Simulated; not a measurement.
Computed results, one entry a study.

**Convergence of a linear-scaling basis for TiPt3(100)/TiO2(001) interface (64 atoms)**

The cell holds 64 atoms: 20 Ti, 12 Pt and 32 O. Its edges and angles: a = 5.432 Å, b = 5.432 Å, c = 37.185 Å, α = 90.0°, β = 90.0°, γ = 90.0°. It derives from TiPt3 and TiO2. Cu3Au-type TiPt3(100), 2 repeat layers, 2 surface cells, strained -1.44 and -1.44 %; anatase TiO2(001), 2 layers, 2 cells, +1.48 and +1.48 %; outer planes 2.03 A apart, 12 A of vacuum above; not relaxed, displaced by a Gaussian of 0.02 A. Regions: TiPt3, 16 atoms (4 Ti and 12 Pt); TiO2, 48 atoms (16 Ti and 32 O). Vacuum lies along c.

* method: Kohn-Sham DFT, PBE, PAW (set soft_2), plane waves (and 2 further levels or steps)
* program: unnamed code
* settings of one run: cutoff 420 eV, 3×3×1 k-mesh, Gaussian occupations, smearing width 0.025 eV, threads 4, repeats 1×1×1
* cost: 4 runs, 35 min in all on 4 threads of Arm Neoverse N1, shared host (the runs of this entry)
* notes: This run has no spin polarisation, although Ti can carry a moment. The program’s warnings: slots ram shed and xc potential rough in thin density. 3 levels are partly filled, by over 2 % (on the run’s k-points): no clear gap opens at this level. Levels of broken or missing bonds inside a gap of the host would look the same. The geometry was built by rule, was displaced at random and isn’t relaxed at this level: its force components are 0.48 eV/Å r.m.s. The host structure and its lattice constant were typed by rule, without a check against the phase diagram. Beside vacuum, support functions can miss their usual error bounds without a warning. The main run has no spin polarisation, so moments on Ti can’t form in it, and no Hubbard term. No spin–orbit coupling is included, so levels derived from the heavy atoms are approximate.
* free energy per atom: -3414.0057 eV/atom
* r.m.s. force component: 0.4811 eV/Å
* potential in mid-vacuum, over the Fermi level: 4.938 eV
* wall time of the 4 DFT runs: 35 min

Against plane waves at 420 eV, the forces differ by 0.71 meV/Å (0.15 %) with support functions medium. Differences between support functions and plane waves include what basis error the plane-wave run still has.

[Hosts, paths, dates, database ids (printed as entryN), source tags and the programs' standing remarks are cut or masked in the printed files.]
